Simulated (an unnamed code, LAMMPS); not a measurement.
# An extra electron or hole in a frame of ionic liquid triethylsulfonium TFSI- with water from 300 K (120 atoms), part 3 of 5

Aim: add and remove one electron in a frame of ionic liquid triethylsulfonium TFSI- with water from 300 K (120 atoms), with atoms held and relaxed, and read trapping energy and localisation.

unnamed code; Kohn-Sham DFT, PBE+D4, PAW (set soft_2), plane waves.

The cell: 24 C, 9 S, 51 H, 3 N, 15 O and 18 F. The network of contacts between molecules at the start is that of the classical potential that made the cell. Only the Γ point is sampled, in a cell whose shortest periodic width is 11 Å. The liquid is relaxed first.

So far. Step 2 (Single point at the start): The r.m.s. force at the start is 1.0 eV/Å. Step 3 (Relaxation): The relaxation converged after 63 steps, 8.27 eV below its start, with a largest force component of 0.046 eV/Å.

### Step 4. Single point at the relaxed geometry

The electronic structure is read at the final geometry, in a run of its own.

Contents of input.yaml:

```yaml
crystal:
  lattice:
    - [11.27934, 0.0, 0.0]
    - [0.0, 11.27934, 0.0]
    - [0.0, 0.0, 11.27934]
  atoms:
    - { symbol: C, position: [0.50292, 0.64154, 0.80021] }
    - { symbol: C, position: [0.43642, 0.75856, 0.80765] }
    - { symbol: S, position: [0.27993, 0.74001, 0.77395] }
    - { symbol: C, position: [0.22231, 0.68152, 0.91336] }
    - { symbol: C, position: [0.09225, 0.64745, 0.90373] }
    - { symbol: C, position: [0.22566, 0.89221, 0.7746] }
    [... 108 atom lines left out ...]
    - { symbol: O, position: [0.93002, 0.17902, 0.52777] }
    - { symbol: H, position: [0.84704, 0.15663, 0.51732] }
    - { symbol: H, position: [0.97139, 0.12711, 0.47222] }
    - { symbol: O, position: [0.06167, 0.19308, 0.73284] }
    - { symbol: H, position: [0.02707, 0.15543, 0.80205] }
    - { symbol: H, position: [0.0034, 0.18159, 0.668] }
kpoints:
  mp_grid: { grid: [1, 1, 1] }
hamiltonian:
  xc: pbe
  dispersion: d4
scf:
  occupations: { method: fermi_dirac, width: 0.05 }
output:
  forces: true
  stress: true
  populations: true
  dos:
    method: { smearing: { sigma: 0.1 } }
    de: 0.1
    projected: { site_lists: { C: [C], F: [F], H: [H], "N": ["N"], O: [O] } }
  eigenvalues: true
  write_density: true
  write_potential: true
  volumetric_format: npy
```

Run with:

```console
> dft run input.yaml --threads 4 --pin off --max-ram 8192MiB --backend cpu --events-out ev --progress --plain --runs-dir out
```

Numbers of over 12 decimals in the logs are rounded to 6 here.

Output:

```text
[...]
Crystal: 120 atoms, lattice volume = 1434.997 Å³
Basis set: ecut = 420 eV, 28113 PW (Γ), exchange–correlation on 160×160×160 points (8 copies of the dense FFT grid, shifted against one another)
Bands: 336, of which v1, the nominal top of the filled ones, is band 216 counted from 1 (215 counted from 0)
Symmetry: 1 space group operations
[...]
k-points: 1
[...]
SCF iter   1: F=—  HF=-39159.596614 eV  |F-HF|=—  |Δ(HF+E_count)|=         —  Δρ=5.41e-3  dr2=5.48e-1  ethr=1.77e-3  ⟨swp⟩=6.0  Hψ=1576  notcnv=0  defer=41
[...]
SCF iter  10: F=-39159.428350 eV  HF=-39159.428350 eV  |F-HF|=3.84e-8  |Δ(HF+E_count)|=   1.68e-8  Δρ=2.16e-6  dr2=6.62e-8  ethr=2.31e-11  ⟨swp⟩=20.0  Hψ=2951  notcnv=0
SCF 1 converged in 10 iterations: F = -39159.428350 eV  dr2 = 6.62e-8
[...]
WARN: The input density's exchange-correlation potential varies sharply where the density is thin. Do not read a vacuum level from v_tot or v_xc, or from such a field of the output density. On a cell that repeats whose density bears no net charge and no dipole along the vacuum's axis use v_es (v_loc + v_h of the components); [...]
SCF converged after 10 iterations
Free energy (F): -39159.428350 eV
[...]
Internal energy: -39159.428350 eV  (E = F + TS)
E sigma→0 (E₀):  -39159.428350 eV
Fermi energy:    1.946236 eV
[...]
--- Forces (eV/Å), atoms counted from 1 ---
  atom   1  C     -0.00290110     0.00119698     0.00589578
  atom   2  C     -0.00252535     0.00259052     0.00418048
  atom   3  S     -0.01046240     0.00360329    -0.00491791
  atom   4  C      0.01199392     0.00725704     0.00838681
  atom   5  C     -0.00179438    -0.00419648    -0.00295780
  atom   6  C      0.02510399     0.00437160     0.00937837
  atom   7  C     -0.01025787     0.00705015    -0.00928917
  atom   8  H     -0.00602555    -0.00195252     0.00017333
  atom   9  H      0.00602411     0.00017657     0.00786357
  atom  10  H      0.00656097    -0.00705480     0.00153318
  atom  11  H     -0.00077742    -0.00006109    -0.00230806
  atom  12  H     -0.00544657     0.00692874    -0.00141244
  atom  13  H     -0.00244313     0.00182116     0.00202042
  atom  14  H     -0.00049319    -0.00028645    -0.00217944
[...]
atom 119  H     -0.00333089     0.01106937    -0.02562524
  atom 120  H      0.01753710    -0.00367808     0.03004988
  max |Σ_I F_I| component: 2.29e-4 eV/Å
--- Stress (GPa, compression-positive) ---
       -0.029176      -0.030509      -0.009978
       -0.030509      -0.104519       0.017587
       -0.009979       0.017587       0.177190
  P = ⅓ Tr σ = 0.0145 GPa (0.145 kbar)
--- Band table (eV) ---
[...]
--- Löwdin populations: 120 sites ---
  site symbol       q [e]
     0      C      4.4590
     1      C      4.3449
     2      S      5.2346
[...]
119      H      0.6145
  spilling = 0.015294 (of n_electrons = 432.000000)
```

Elapsed: 13 s, on 4 threads of AMD EPYC 9R14 (Zen 4), shared host; peak memory 1.8 GiB; 49 s of CPU time.

The program notes that the exchange-correlation potential is rough where the density is thin.

Numbers from this run:

```
free energy                                      : -39159.4283 eV
free energy per atom                             : -326.3286 eV/atom
SCF cycles                                       : 10
pressure                                         : 0.0145 GPa
r.m.s. force component                           : 0.00935 eV/Å
longest force                                    : 0.04717 eV/Å
Fermi energy                                     : 1.946 eV
gap (highest filled to lowest empty level) : 4.514 eV
spilling of the projection                       : 0.01529
```

Löwdin charges by element and coordination (they lack the spilled electrons, 0.055 e an atom on average):

```
element  coordination  atoms  mean charge (e)  spread   least    most
      C           all     24           -0.132   0.467  -0.461   0.682
      F           all     18           -0.214  0.0108  -0.234  -0.197
      H           all     51            0.234  0.0608   0.180   0.407
      N           all      3           -0.905  0.0062  -0.914    -0.9
      O           all     15           -0.728  0.0151  -0.752  -0.698
      O             1     12           -0.730  0.0123  -0.751  -0.708
      O             2      3           -0.723  0.0222  -0.752  -0.698
      S           all      9             1.70   0.661   0.761    2.18
      S             3      3            0.769  0.0082   0.761   0.780
      S             4      6             2.17  0.0059    2.16    2.18
```

Density of states as counts of states in windows of 1 eV (from the Fermi level), total and the larger projections:

```
from (eV)  to (eV)  total   C p   O p   F p  H s  C s
      -18      -17    0.1   0.0   0.0   0.0  0.0  0.0
      -17      -16    1.7   0.1   0.0   0.0  0.4  1.0
      -16      -15   13.1   0.8   0.0   0.4  2.5  6.7
      -15      -14   12.8   1.2   0.1   2.7  0.9  3.2
      -14      -13    7.8   0.5   0.1   2.2  0.5  1.4
      -13      -12    8.7   1.6   0.1   0.4  2.4  3.1
      -12      -11   28.0   5.8   0.5  11.6  2.0  2.2
      -11      -10   17.9   3.6   0.2   9.0  1.2  1.0
      -10       -9    6.2   0.4   2.4   0.8  0.2  0.1
       -9       -8   26.1   8.4   6.2   1.1  4.2  0.3
       -8       -7   58.8   9.2   8.8  28.8  3.9  0.1
       -7       -6   51.4  11.4   3.3  29.6  3.9  0.1
       -6       -5   37.4  14.7   5.3   6.1  7.7  0.1
       -5       -4   41.4   9.0  18.7   0.7  6.2  0.1
       -4       -3   31.7   2.6  18.2   2.1  0.7  0.8
       -3       -2   11.0   0.2   8.5   0.1  0.0  0.1
       -2        2    0.0   0.0   0.0   0.0  0.0  0.0
        2        3   10.2   2.3   0.1   0.1  1.0  1.3
        3        4   22.5   4.0   1.5   0.7  2.6  2.0
        4        5   36.0   6.9   3.5   1.6  4.0  2.2
```

Between -26 and -18 eV lie 42 more states.

The stored curve holds about 396 of the 432 electrons; the rest, give or take the few that broadening carries across the Fermi level, lie in deeper levels below its range.

Not all projections were asked for or kept, so they needn't add up to the total.

The levels nearest the highest filled one (over half full), pooled over k-points and spins:

```
level less the highest filled one (eV)  occupation
                                -0.818           2
                                -0.505           2
                                -0.434           2
                                -0.336           2
                                -0.101           2
                                     0           2
                                  4.51           0
                                  4.62           0
                                  4.87           0
                                  4.97           0
                                  5.12           0
                                  5.28           0
```

Electrostatic potential energy in the ab plane at fractional z = 0.206, with atoms of C and H and N and F and S and O within 0.2 Å of it. With pseudopotentials it is smooth inside the atoms' cores, unlike the true potential.

Values in eV, 13 rows by 16 columns, each cell a mean:
```
  5   0  -1   2   5   6   1  -7  -5   0   2   4   2   3   6   6
  5   3   3   5   6   6   4   2   1  -9 -12   1   4   5   6   6
  5 -16 -25   3   6   6   6   5   2  -8 -10   0   4   5   5   6
  6  -7 -14   4   6   5   5   5   5   4   3   4   5   5   5   6
  6   6   6   5   5   3   4   5   6   6   6   6   6   6   6   2
 -6   6   5   1 -14 -11   3   6   7   7   7   6   2   0 -12 -36
  3   6   4  -5 -35 -19   4   6   7   6   5   2  -7 -27 -35 -20
  5   5   4   3   0  -6   3   6   6   6   4   4   0 -21 -30  -8
  6   6   5   5   5   5   5   5   6   6   6   6   5   3  -4  -2
  7   6   5   5   5   5   5   5   6   6   7   7   6   6   6   6
  6   6   6   5   5   5   5   0 -10   3   5   6   6   6   5   5
  4  -7  -2   4   5   6   6   1 -22 -30  -7   4   7   5   0  -3
  0 -35 -23   1   5   6   5   3 -10 -21   0   5   6   6   5   4
```
Columns run along a (11.3 Å; values clipped at the 3rd and 97th percentile), rows up along b (11.3 Å). Atoms in or near the plane, at fractional coordinates: C at (0.57, 0.08), H at (0.51, 0.15), C at (0.28, 0.51), N at (0.10, 0.04), F at (0.13, 0.77), S at (0.88, 0.46), O at (0.96, 0.56).

Valence density in the ab plane at fractional z = 0.206, with atoms of C and H and N and F and S and O within 0.2 Å of it. It is the smooth field of the valence electrons, not physical close to the nuclei.

Ten steps, logarithmic in the rise over the least value, from '_' (0.00 × 1e0 e/Å³) to '@' (9.09 × 1e0 e/Å³), each cell a mean:
```
..::==++==--::::::::......::==========--....__..::::::..________
__....::::::..............--======------::::....::::::..________
____........______________..::::::::--======--::......__________
__..::--==--..__________________..::==++++++--::..______________
__::++##%%##==..________________..::--==++==--::..______________
__::**@@@@%%==..__________________..::------::..______....______
__..--**##++--..______________________........________....______
____..::::..________________________________________________..__
::..____________....::....______________________________..::====
++--..______..::----====::..________________....::......--++####
**--..____..::==++****++--..______________..::--====----==##%%%%
++::..____..--++******==::..______________..::==++++++++++**##**
::..____....--==++****++--..______....__....::--==++++++--++++==
..______....::::--==++==--..______________....::::--==++++++++--
::..____..........::::::..__________________........--==++**++==
::..________________________________________________..--==++**==
..____________________________________________________..::--==--
________________________________________________________........
________________........______........__________________________
________________........____..--====--::::....______..::......__
....::::::..______....______..==****++====--::..__..::------::..
::--++**++--::..____________..--++******++==::....::--======--::
::++##%%##++--..____________..::==++****++--..__....::----::::..
::==######++--::......____..::--==++++==--..____............__..
```
Columns run along a (11.3 Å), rows up along b (11.3 Å). Atoms in or near the plane, at fractional coordinates: C at (0.57, 0.08), H at (0.51, 0.15), C at (0.28, 0.51), N at (0.10, 0.04), F at (0.13, 0.77), S at (0.88, 0.46), O at (0.96, 0.56).

Between filled and empty levels lie 4.51 eV (at Γ alone); a semilocal functional tends to put such gaps too low. In a disordered cell it changes from sample to sample and from frame to frame. Mean Löwdin charges: C -0.13, F -0.21, H +0.23, N -0.91, O -0.73, S +1.70 e (they miss 1.5 % of the electrons, so they add up to more than the cell's charge).

### Step 5. An extra electron, atoms held

The electron count changes by one with the atoms held: a vertical process, on a uniform background, with spin and a narrow Fermi–Dirac smearing. Its energy against the neutral cell hangs on the program's zero of potential.

input.yaml, the sections that differ from step 4:

```yaml
crystal:
  lattice:
    - [11.27934, 0.0, 0.0]
    - [0.0, 11.27934, 0.0]
    - [0.0, 0.0, 11.27934]
  atoms:
    [... the 120 atom lines of step 4 ...]
total_charge: -1
scf:
  occupations: { method: fermi_dirac, width: 0.01 }
  lower_state_search: "off"
magnetization:
  spin_polarized: true
  initial_magnetization: 1
# kpoints, hamiltonian, output: as in step 4
```

Output:

```text
[...]
Crystal: 120 atoms, lattice volume = 1434.997 Å³
Basis set: ecut = 420 eV, 28113 PW (Γ), exchange–correlation on 160×160×160 points (8 copies of the dense FFT grid, shifted against one another)
Bands: 337, of which v1, the nominal top of the filled ones, is band 217 counted from 1 (216 counted from 0)
Symmetry: 1 space group operations
[...]
k-points: 1
[... 13 lines on functional and potentials left out ...]
Starting moments: Σ|m| = 1 μB on 120 of 120 sites
[...]
SCF iter   1: F=—  HF=-39219.350014 eV  |F-HF|=—  |Δ(HF+E_count)|=         —  Δρ=6.01e-2 (↑5.98e-2 ↓6.01e-2)  dr2=2.10e2  dr2_m=7.94e-2  M=1.000 μB ∫|m|=1.027 μB  β_m=1.00  ethr=3.10e-3  ⟨swp⟩=5.0  Hψ=2786  notcnv=0  defer=204
[...]
spin=Collinear: Resta preconditioning applied to the charge; magnetization (m = ρ↑ − ρ↓) channel mixes plain (no charge-response kernel on spin).
SCF iter   2: F=—  HF=-39172.881833 eV  |F-HF|=—  |Δ(HF+E_count)|=         —  Δρ=3.30e-2 (↑3.30e-2 ↓3.30e-2)  dr2=5.83e1  dr2_m=3.49e-3  M=0.999 μB ∫|m|=1.056 μB  β_m=0.30  ethr=3.10e-3  ⟨swp⟩=3.0  Hψ=1208  notcnv=0  defer=223
[...]
SCF iter   8: F=—  HF=-39154.986019 eV  |F-HF|=—  |Δ(HF+E_count)|=   1.14e-2  Δρ=1.74e-3 (↑1.74e-3 ↓7.19e-4)  dr2=1.73e-1  dr2_m=8.15e-3  M=0.999 μB ∫|m|=1.059 μB  β_m=0.30  ethr=5.13e-5  ⟨swp⟩=4.5  Hψ=637  notcnv=0  defer=226
[...]
spin-set hold released at iteration 8 (site moments contracting): the magnetisation degrees of freedom join the quasi-Newton model from the next iteration; the mixer history was flushed
SCF iter   9: F=—  HF=-39155.008274 eV  |F-HF|=—  |Δ(HF+E_count)|=   2.23e-2  Δρ=4.48e-3 (↑4.48e-3 ↓5.67e-4)  dr2=1.13e0  dr2_m=6.51e-2  M=1.000 μB ∫|m|=1.059 μB  β_m=0.13  ethr=3.99e-5  ⟨swp⟩=5.0  Hψ=522  notcnv=0  defer=226  recentre
[...]
SCF iter  27: F=-39154.990277 eV  HF=-39154.990277 eV  |F-HF|=1.14e-9  |Δ(HF+E_count)|=  5.09e-10  Δρ=1.95e-7 (↑1.95e-7 ↓6.96e-8)  dr2=2.45e-9  dr2_m=1.13e-10  M=0.998 μB ∫|m|=1.046 μB  ethr=3.11e-12  ⟨swp⟩=6.0  Hψ=3156  notcnv=0
SCF 1 converged in 27 iterations: F = -39154.990277 eV  dr2 = 2.45e-9
[...]
SCF converged after 27 iterations
Magnetization: 0.9979 μB (216.9989 up, 216.0011 down)
Absolute magnetization: 1.0474 μB (∫|ρ↑−ρ↓|, with the PAW one-centre terms)
[...]
Per-site moments (μB) at R_I (Å): [(1.631671419865441e-5, 0.452425), (0.018335, 0.452936), (0.058158, 0.749781), (0.010650, 0.453051), (0.00192534, 0.452248), [...]
Free energy (F): -39154.990277 eV
[...]
Internal energy: -39154.979133 eV  (E = F + TS)
E sigma→0 (E₀):  -39154.984705 eV
Entropy (-TS):   -0.011143 eV (-0.093 meV/atom)
Fermi energy:    4.678256 eV
[...]
--- Forces (eV/Å), atoms counted from 1 ---
  atom   1  C      0.06623670     0.11611350     0.06731695
  atom   2  C      0.42548173     0.25604393     0.67200816
  atom   3  S     -1.30210788    -0.36004822    -1.62210289
  atom   4  C      0.28255713    -0.12772991     0.49613525
  atom   5  C      0.06588396     0.00426363     0.04916421
  atom   6  C      0.24377650    -0.02237020     0.02396737
  atom   7  C     -0.05136594     0.15126234     0.09875794
  atom   8  H     -0.07552823    -0.01753274    -0.03343308
  atom   9  H      0.04394864    -0.04452612    -0.00106480
  atom  10  H     -0.01337692    -0.00633996    -0.00488613
  atom  11  H      0.28647165     0.02152773     0.14657923
  atom  12  H     -0.05984353    -0.06995135     0.05770284
  atom  13  H     -0.02933859    -0.06069655     0.14669245
  atom  14  H     -0.02628762    -0.09195495     0.08011345
[...]
atom 119  H      0.01546442    -0.00983043    -0.03924006
  atom 120  H      0.05874401     0.00175185     0.04920107
  max |Σ_I F_I| component: 6.21e-5 eV/Å
--- Stress (GPa, compression-positive) ---
        0.108229       0.023041       0.132505
        0.023041       0.023037       0.017699
        0.132504       0.017700       0.535244
  P = ⅓ Tr σ = 0.2222 GPa (2.222 kbar)
--- Band table (eV) ---
[...]
--- Löwdin populations: 120 sites ---
  site symbol       q [e]    m [muB]
     0      C      4.4645     0.0026
     1      C      4.4019     0.0889
     2      S      5.3198     0.1689
[...]
119      H      0.6156     0.0000
  spilling = 0.015652 (of n_electrons = 433.000000)
```

Elapsed: 40 s, on 4 threads; peak memory 2.9 GiB.

An extra electron, atoms held: the energy stands 4.44 eV above that of the reference, with a moment of 1.00 μB.

The levels nearest the highest filled one (over half full), pooled over k-points and spins:

```
level less the highest filled one (eV)  occupation
                                 -5.25           1
                                 -5.20           1
                                 -5.20           1
                                     0       0.758
                                0.0229       0.241
                                0.0798       0.001
                                 0.126           0
                                 0.173           0
```

Spin density in the ab plane at fractional z = 0.206, with atoms of C and H and N and F and S and O within 0.2 Å of it.

Ten even steps from '0' (-2.65 × 1e-3 e/Å³) to '9' (5.12 × 1e-3 e/Å³), each cell a mean:
```
33333333333333444333333333333333
33333333333333333443333333333333
33333333333333334563122333333333
33333333333333345783013333333333
33345433333333445896223333333333
33334433333333445676433333333333
33333333333334444555443333333333
33333333333344444444433333333333
33333333333334444333333333333333
33334333343333333333333333333344
43344334796333333333333333333369
33345557985433333333333333444345
33456666754333333333333334443333
33456654433333333333443333443333
33445543333333333333333333333333
33344433333333333333333333333333
33333333333334433333333333333333
33333333333344443333333333333333
33333333333444444333333333333333
33333333333334443333333333333333
33333333333333333333333333333333
33323333333333334543333333333333
33222333333333345543333333333333
33213333333333444433333333333333
```
Columns run along a (11.3 Å), rows up along b (11.3 Å). Atoms in or near the plane, at fractional coordinates: C at (0.57, 0.08), H at (0.51, 0.15), C at (0.28, 0.51), N at (0.10, 0.04), F at (0.13, 0.77), S at (0.88, 0.46), O at (0.96, 0.56).

(Part 3 of 5 ends here.)

[Logs are printed without paths, hosts, clocks, repeated set-up lines and the standing remarks that a program may print on its own settings, such as how far it seeks lower states.]

[Hosts, paths, dates, database ids (printed as entryN), source tags and the programs' standing remarks are cut or masked in the printed files.]
